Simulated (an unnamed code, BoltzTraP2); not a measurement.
# Ba2TeS (invented, alpha-NaFeO2 type): band edges, effective masses and transport, part 2 of 4

Wanted: the gap, valleys, effective masses and constant-relaxation-time transport of Ba2TeS (invented, alpha-NaFeO2 type).

unnamed code; DFT LDA, scalar-relativistic, plane waves, PAW.

So far, gap on the ground-state mesh (eV): step 2 (a first look on a coarse mesh) 1.70; step 3 (relaxing cell and atoms) 1.32; step 4 (relaxing cell and atoms, k-mesh 9×9×9, smearing width 0.02 eV) 1.35. The relaxed cell has a = 4.625, c = 22.875 Å (conventional setting).

### 5. Tighter thresholds

The runs that follow take small differences, which need a base closer to rest than an ordinary relaxation gives.

input.yaml

```yaml
crystal:
  lattice:
    - [2.3125812131, 1.3351693859, 7.6249972134]
    - [-2.3125812131, 1.3351693859, 7.6249972134]
    - [0.0, -2.6703387718, 7.6249972134]
  atoms:
    - { symbol: S, position: [1.0, 0.0, 0.0] }
    - { symbol: Te, position: [0.5, 0.5, 0.5] }
    - { symbol: Ba, position: [0.2578414583, 0.2578414583, 0.2578414583] }
    - { symbol: Ba, position: [0.7421585417, 0.7421585417, 0.7421585417] }
kpoints:
  mp_grid: { grid: [9, 9, 9] }
hamiltonian:
  xc: lda
scf:
  occupations: { method: fixed }
output:
  forces: true
  stress: true
  eigenvalues: true
relax:
  adjacent_minimum: "off"
  f_tol: 0.001
  max_steps: 60
  cell: { stress_tol: 0.01 }
```

Run with:

```sh
$ dft run input.yaml --threads 2 --pin off --max-ram 5120MiB --backend cpu --events-out ev --progress --plain --runs-dir out
```

Numbers of over 12 decimals in the logs are rounded to 6 here.

Log:

```text
[...]
Crystal: 4 atoms, lattice volume = 141.262 Å³
Basis set: ecut = 420 eV, 2791 PW (Γ), FFT grids on a1−a3, a2−a3, a3
Bands: 26, of which v1, the nominal top of the filled ones, is band 21 counted from 1 (20 counted from 0)
Symmetry: 12 space group operations
[...]
k-points: 85 of 729
[...]
--- Relaxed structure (3 steps of the walk, 3 accepted, 1 SCFs on fresh bases) ---
[...]
cell:  # Å, volume = 141.2385 Å³
    - [2.312852, 1.335326, 7.621966]
    - [-2.312852, 1.335326, 7.621966]
    - [0, -2.670651, 7.621966]
  atoms:
    - { symbol: S, position: [1.0, -5.551115123125783e-17, 0.0] }
    - { symbol: Te, position: [0.5, 0.5, 0.5] }
    - { symbol: Ba, position: [0.257834, 0.257834, 0.257834] }
    - { symbol: Ba, position: [0.742166, 0.742166, 0.742166] }
[key lines of the parts left out:]
SCF converged after 6 iterations
Free energy (F): -19263.757292 eV
Fermi energy:    6.828723 eV
P = ⅓ Tr σ = 0.0008 GPa (0.008 kbar)
```

It took 47 s on 2 threads of Arm Neoverse V1, shared host; peak memory 0.57 GiB; 93 s of CPU time.

Little changed from the start: no atom moved by 0.005 Å and no cell edge by 0.1 %.

This step gave:

```
pressure                            : 7.89e-4 GPa
volume per atom                     : 35.31 Å³
gap on the ground-state mesh        : 1.352 eV
direct gap on the ground-state mesh : 1.670 eV
```

### 6. Bands over the whole zone

Transport needs the bands over the whole zone. They are solved at fixed density on 18×18×18 points, with empty bands.

input.yaml

```yaml
crystal:
  lattice:
    - [2.3128516289, 1.3353255105, 7.6219660918]
    - [-2.3128516289, 1.3353255105, 7.6219660918]
    - [0.0, -2.670651021, 7.6219660918]
  atoms:
    - { symbol: S, position: [1.0, 0.0, 0.0] }
    - { symbol: Te, position: [0.5, 0.5, 0.5] }
    - { symbol: Ba, position: [0.2578335568, 0.2578335568, 0.2578335568] }
    - { symbol: Ba, position: [0.7421664432, 0.7421664432, 0.7421664432] }
kpoints:
  mp_grid: { grid: [9, 9, 9] }
  band_path:
    path:
      - [[0.0, 0.0, 0.0], [0.5, 0.5, 0.5], [0.81287129, 0.18712871, 0.5]]
      - [[0.5, -0.18712871, 0.18712871], [0.5, 0.0, 0.0], [0.0, 0.0, 0.0], [0.34356436, -0.34356436, 0.0]]
      - [[0.65643564, 0.0, 0.34356436], [0.5, 0.0, 0.5], [0.0, 0.0, 0.0]]
    npoints: 8
hamiltonian:
  xc: lda
scf:
  occupations: { method: gaussian, width: 0.01 }
  n_extra_bands: 10
output:
  eigenvalues: true
  boltztrap: { nscf_kmesh: [18, 18, 18] }
checkpoint:
  read: start.run
  write: ck
  compress: false
  write_wavefunctions: false
  write_every: 100000
```

Log:

```text
[...]
Crystal: 4 atoms, lattice volume = 141.239 Å³
Basis set: ecut = 420 eV, 2779 PW (Γ), FFT grids on a1−a3, a2−a3, a3
Bands: 31, of which v1, the nominal top of the filled ones, is band 21 counted from 1 (20 counted from 0)
Symmetry: 12 space group operations
[...]
k-points: 85 of 729
[...]
SCF iter   3: F=-19263.757292 eV  HF=-19263.757292 eV  |F-HF|=7.28e-11  |Δ(HF+E_count)|=  5.82e-11  Δρ=2.15e-7  dr2=8.15e-11  ethr=1.00e-12  ⟨swp⟩=1.0  Hψ=5614  notcnv=0
SCF 1 converged in 3 iterations: F = -19263.757292 eV  dr2 = 8.15e-11
[...]
NSCF: frozen V_eff on 59 k-points
[...]
SCF converged after 3 iterations
Free energy (F): -19263.757292 eV
[...]
Internal energy: -19263.757292 eV  (E = F + TS)
E sigma→0 (E₀):  -19263.757292 eV
Fermi energy:    7.504584 eV
[...]
--- Band table (eV; the first three rows and the last of 85) ---
  k-point 0: bands = [... 17 lower, 5.1540, 6.5054, 6.8287, 6.8287, 9.6753, 9.8314, 9.8314, 9.9394, ... 6 higher]
  k-point 1: bands = [... 17 lower, 5.2065, 6.2694, 6.4916, 6.7330, 9.6728, 9.9132, 10.0920, 10.2502, ... 6 higher]
  k-point 2: bands = [... 17 lower, 5.2689, 5.8575, 6.1709, 6.5380, 9.3916, 10.3121, 10.6370, 10.7590, ... 6 higher]
  k-point 84: bands = [... 17 lower, 5.2906, 5.7846, 6.3883, 6.4995, 9.4789, 10.0403, 10.4154, 10.7412, ... 6 higher]
```

Elapsed: 63 s, on 2 threads; peak memory 1.3 GiB; 2.1 min of CPU time.

The electronic bands at the labelled points (eV, zero at the Fermi level of the run; v1 is the highest filled band, c1 the lowest empty one):

```
     point     v4     v3     v2     v1    c1    c2    c3    c4
         Γ  -2.35  -1.00  -0.68  -0.68  2.17  2.33  2.33  2.44
   halfway  -2.28  -1.49  -0.85  -0.85  2.33  2.52  2.52  2.70
         T  -2.20  -2.17  -1.03  -1.03  2.31  2.69  2.88  2.88
   halfway  -2.17  -1.43  -1.43  -1.22  1.63  1.97  3.50  3.82
        H2  -2.01  -1.79  -1.74  -1.62  2.21  2.66  3.42  4.12
jump to H0  -2.01  -1.79  -1.74  -1.62  2.21  2.66  3.42  4.12
   halfway  -2.03  -1.97  -1.54  -1.46  2.18  2.77  3.32  3.72
         L  -2.12  -2.03  -1.70  -1.23  1.68  2.15  4.01  4.65
   halfway  -2.21  -1.67  -1.41  -1.01  1.83  2.81  3.24  3.38
         Γ  -2.35  -1.00  -0.68  -0.68  2.17  2.33  2.33  2.44
   halfway  -2.14  -1.70  -1.61  -1.15  2.32  2.67  3.02  3.18
        S0  -2.02  -1.77  -1.76  -1.60  2.26  2.98  3.03  4.13
jump to S2  -2.02  -1.77  -1.76  -1.60  2.26  2.98  3.03  4.13
   halfway  -2.13  -1.73  -1.47  -1.42  1.17  3.33  3.78  4.66
         F  -2.19  -1.74  -1.20  -0.99  0.64  3.71  4.21  4.30
   halfway  -2.15  -1.75  -1.62  -1.14  1.85  2.55  3.15  3.16
         Γ  -2.35  -1.00  -0.68  -0.68  2.17  2.33  2.33  2.44
```

On this path the gap is indirect, 1.32 eV, with the valence top at Γ and the conduction bottom at F. The least direct gap is 1.64 eV.

### 7. Locating the extrema

An extremum need not lie on a mesh point. Small steps around each candidate give slope and curvature, and a Newton step moves towards the true extremum.

input.yaml, the sections that differ from step 6:

```yaml
kpoints:
  mp_grid: { grid: [9, 9, 9] }
output:
  eigenvalues: true
  eigenstates:
    kpoints:
      - [0.111111111, -0.444444444, -0.444444444]
      - [0.127392879, -0.460726212, -0.444444444]
      - [0.120511394, -0.435044162, -0.46324501]
      - [0.164767419, -0.390788136, -0.390788136]
      - [0.129271063, -0.449310389, -0.457738452]
      - [0.115977056, -0.462604396, -0.431150437]
      - [0.160564799, -0.418016653, -0.406503705]
      - [0.08468332, -0.493898132, -0.482385184]
      - [0.155698854, -0.399856701, -0.419797713]
      - [0.079817375, -0.47573818, -0.495679191]
      - [0.094829344, -0.428162677, -0.444444444]
      - [0.101710828, -0.453844727, -0.425643879]
      - [0.057454803, -0.498100753, -0.498100753]
      - [0.092951159, -0.4395785, -0.431150437]
      - [0.106245167, -0.426284492, -0.457738452]
      - [0.061657424, -0.470872236, -0.482385184]
      - [0.137538902, -0.394990757, -0.406503705]
      - [0.066523368, -0.489032188, -0.469091176]
      - [0.142404847, -0.413150709, -0.393209698]
# crystal, hamiltonian, scf, checkpoint: as in step 6
```

Log:

```text
[...]
Crystal: 4 atoms, lattice volume = 141.239 Å³
Basis set: ecut = 420 eV, 2779 PW (Γ), FFT grids on a1−a3, a2−a3, a3
Bands: 31, of which v1, the nominal top of the filled ones, is band 21 counted from 1 (20 counted from 0)
Symmetry: 12 space group operations
[...]
k-points: 85 of 729
[...]
SCF iter   3: F=-19263.757292 eV  HF=-19263.757292 eV  |F-HF|=7.28e-11  |Δ(HF+E_count)|=  5.82e-11  Δρ=2.15e-7  dr2=8.15e-11  ethr=1.00e-12  ⟨swp⟩=1.0  Hψ=5614  notcnv=0
SCF 1 converged in 3 iterations: F = -19263.757292 eV  dr2 = 8.15e-11
[...]
SCF converged after 3 iterations
Free energy (F): -19263.757292 eV
[...]
Internal energy: -19263.757292 eV  (E = F + TS)
E sigma→0 (E₀):  -19263.757292 eV
Fermi energy:    7.504584 eV
[...]
--- Band table (eV; the first three rows and the last of 85) ---
  k-point 0: bands = [... 17 lower, 5.1540, 6.5054, 6.8287, 6.8287, 9.6753, 9.8314, 9.8314, 9.9394, ... 6 higher]
  k-point 1: bands = [... 17 lower, 5.2065, 6.2694, 6.4916, 6.7330, 9.6728, 9.9132, 10.0920, 10.2502, ... 6 higher]
  k-point 2: bands = [... 17 lower, 5.2689, 5.8575, 6.1709, 6.5380, 9.3916, 10.3121, 10.6370, 10.7590, ... 6 higher]
  k-point 84: bands = [... 17 lower, 5.2906, 5.7846, 6.3883, 6.4995, 9.4789, 10.0403, 10.4154, 10.7412, ... 6 higher]
```

The job ended after 13 s (2 threads; peak memory 0.57 GiB).

### 8. Locating the extrema

input.yaml, the sections that differ from step 7:

```yaml
output:
  eigenvalues: true
  eigenstates:
    kpoints:
      - [0.1762645, -0.415736817, -0.415736817]
      - [0.181691756, -0.421164073, -0.415736817]
      - [0.179397928, -0.41260339, -0.422003672]
      - [0.194149936, -0.397851381, -0.397851381]
      - [0.182317817, -0.417358799, -0.420168153]
      - [0.177886481, -0.421790135, -0.411305481]
      - [0.192749062, -0.406927553, -0.403089904]
      - [0.167455236, -0.43222138, -0.42838373]
      - [0.191127081, -0.400874236, -0.40752124]
      - [0.165833255, -0.426168062, -0.432815066]
      - [0.170837244, -0.410309561, -0.415736817]
      - [0.173131072, -0.418870245, -0.409469962]
      - [0.158379064, -0.433622253, -0.433622253]
      - [0.170211183, -0.414114836, -0.411305481]
      - [0.174642518, -0.4096835, -0.420168153]
      - [0.159779937, -0.424546081, -0.42838373]
      - [0.185073764, -0.399252255, -0.403089904]
      - [0.161401919, -0.430599398, -0.423952395]
      - [0.186695745, -0.405305572, -0.398658568]
# crystal, kpoints, hamiltonian, scf, checkpoint: as in step 7
```

Log:

```text
[...]
Crystal: 4 atoms, lattice volume = 141.239 Å³
Basis set: ecut = 420 eV, 2779 PW (Γ), FFT grids on a1−a3, a2−a3, a3
Bands: 31, of which v1, the nominal top of the filled ones, is band 21 counted from 1 (20 counted from 0)
Symmetry: 12 space group operations
[...]
k-points: 85 of 729
[...]
--- Band table (eV; the first three rows and the last of 85) ---
  k-point 0: bands = [... 17 lower, 5.1540, 6.5054, 6.8287, 6.8287, 9.6753, 9.8314, 9.8314, 9.9394, ... 6 higher]
  k-point 1: bands = [... 17 lower, 5.2065, 6.2694, 6.4916, 6.7330, 9.6728, 9.9132, 10.0920, 10.2502, ... 6 higher]
  k-point 2: bands = [... 17 lower, 5.2689, 5.8575, 6.1709, 6.5380, 9.3916, 10.3121, 10.6370, 10.7590, ... 6 higher]
  k-point 84: bands = [... 17 lower, 5.2906, 5.7846, 6.3883, 6.4995, 9.4789, 10.0403, 10.4154, 10.7412, ... 6 higher]
[key lines of the parts left out:]
SCF converged after 3 iterations
Free energy (F): -19263.757292 eV
Fermi energy:    7.504584 eV
```

Run time: 13 s. Hardware: 2 threads; peak memory 0.58 GiB; 25 s of CPU time.

### 9. Curvature at the band edges

Central differences along 13 directions give the curvature at each extremum. Two step lengths are used, which the caption names.

input.yaml, the sections that differ from step 8:

```yaml
output:
  eigenvalues: true
  eigenstates:
    kpoints:
      - [0.0, -0.5, -0.5]
      - [0.002944814, -0.502944814, -0.5]
      - [0.001700189, -0.498299811, -0.503400378]
      - [0.009704589, -0.490295411, -0.490295411]
      - [0.003284513, -0.500880083, -0.502404431]
      - [0.000880083, -0.503284513, -0.497595569]
      - [0.008944478, -0.495220118, -0.49313782]
      - [-0.004779882, -0.508944478, -0.50686218]
      [... 151 more points cut here ...]
# crystal, kpoints, hamiltonian, scf, checkpoint: as in step 8
```

Log:

```text
[...]
Crystal: 4 atoms, lattice volume = 141.239 Å³
Basis set: ecut = 420 eV, 2779 PW (Γ), FFT grids on a1−a3, a2−a3, a3
Bands: 31, of which v1, the nominal top of the filled ones, is band 21 counted from 1 (20 counted from 0)
Symmetry: 12 space group operations
[...]
k-points: 85 of 729
[...]
SCF iter   3: F=-19263.757292 eV  HF=-19263.757292 eV  |F-HF|=7.28e-11  |Δ(HF+E_count)|=  5.82e-11  Δρ=2.15e-7  dr2=8.15e-11  ethr=1.00e-12  ⟨swp⟩=1.0  Hψ=5614  notcnv=0
SCF 1 converged in 3 iterations: F = -19263.757292 eV  dr2 = 8.15e-11
[...]
SCF converged after 3 iterations
Free energy (F): -19263.757292 eV
[...]
Internal energy: -19263.757292 eV  (E = F + TS)
E sigma→0 (E₀):  -19263.757292 eV
Fermi energy:    7.504584 eV
[...]
--- Band table (eV; the first three rows and the last of 85) ---
  k-point 0: bands = [... 17 lower, 5.1540, 6.5054, 6.8287, 6.8287, 9.6753, 9.8314, 9.8314, 9.9394, ... 6 higher]
  k-point 1: bands = [... 17 lower, 5.2065, 6.2694, 6.4916, 6.7330, 9.6728, 9.9132, 10.0920, 10.2502, ... 6 higher]
  k-point 2: bands = [... 17 lower, 5.2689, 5.8575, 6.1709, 6.5380, 9.3916, 10.3121, 10.6370, 10.7590, ... 6 higher]
  k-point 84: bands = [... 17 lower, 5.2906, 5.7846, 6.3883, 6.4995, 9.4789, 10.0403, 10.4154, 10.7412, ... 6 higher]
```

Wall time 26 s (2 threads); peak memory 0.6 GiB.

Numbers from this step:

| Property | Result |
| --- | --- |
| gap | 1.319 eV |
| least direct gap at the extrema | 1.639 eV |

Principal masses from central differences at 0.008 and 0.03 1/Å; none where several bands meet, where no mass tensor could be fitted or where the gap at the point is too small for a parabola; further search points (duplicates, points on the flank of a listed extremum, points without a mass tensor) are left out. Band extrema:

```csv
band,point,k1,k2,k3,valleys in the zone,degeneracy,E - E_VBM (eV),direct gap there (eV),m1 (m_e),m2 (m_e),m3 (m_e),DOS mass of one valley (m_e),conductivity mass (m_e),non-parabolicity (1/eV)
conduction,F,0,-0.5,-0.5,3,1,1.319,1.639,0.261,0.293,1.33,0.467,0.375,-
valence,Γ,0,0,0,1,2,0,2.847,-,-,-,-,-,-
```

Cartesian directions of the cell. Directional masses, by row:

| band | point | branch from the edge | offset from the edge (eV) | m along 100 (m_e) | m along 010 (m_e) | m along 001 (m_e) | m along 110 (m_e) | m along 101 (m_e) | m along 011 (m_e) | m along 111 (m_e) |
| --- | --- | --- | --- | --- | --- | --- | --- | --- | --- | --- |
| conduction | F | 1 | 0 | 0.453 | 0.304 | 0.4 | 0.553 | 0.794 | 0.441 | 1.12 |
| valence | Γ | 1 | 0 | 0.922 | 0.918 | 0.75 | 0.92 | 0.981 | 0.551 | 1.38 |
| valence | Γ | 2 | 0 | 0.226 | 0.226 | 0.75 | 0.226 | 0.326 | 0.438 | 0.26 |

Band alignment, in eV, zero at the valence-band maximum:

|  | energy (eV) |
| --- | --- |
| conduction F | 1.32 |
| valence Γ | 0.00 |
| valence Γ | 0.00 |
| valence general | -0.31 |

The refined gap is 1.319 eV, 32 meV under the value on the ground-state mesh, which misses an extremum. Spin–orbit coupling is left out, and with these heavy atoms it can move the edges and change the masses.

(Part 2 of 4 ends here.)

[Launcher and loader lines and one remark on files are left out of these logs.]

[Logs are printed without paths, hosts, clocks, repeated set-up lines and the standing remarks that a program may print on its own settings, such as how far it seeks lower states.]

[Hosts, paths, dates, database ids (printed as entryN), source tags and the programs' standing remarks are cut or masked in the printed files.]
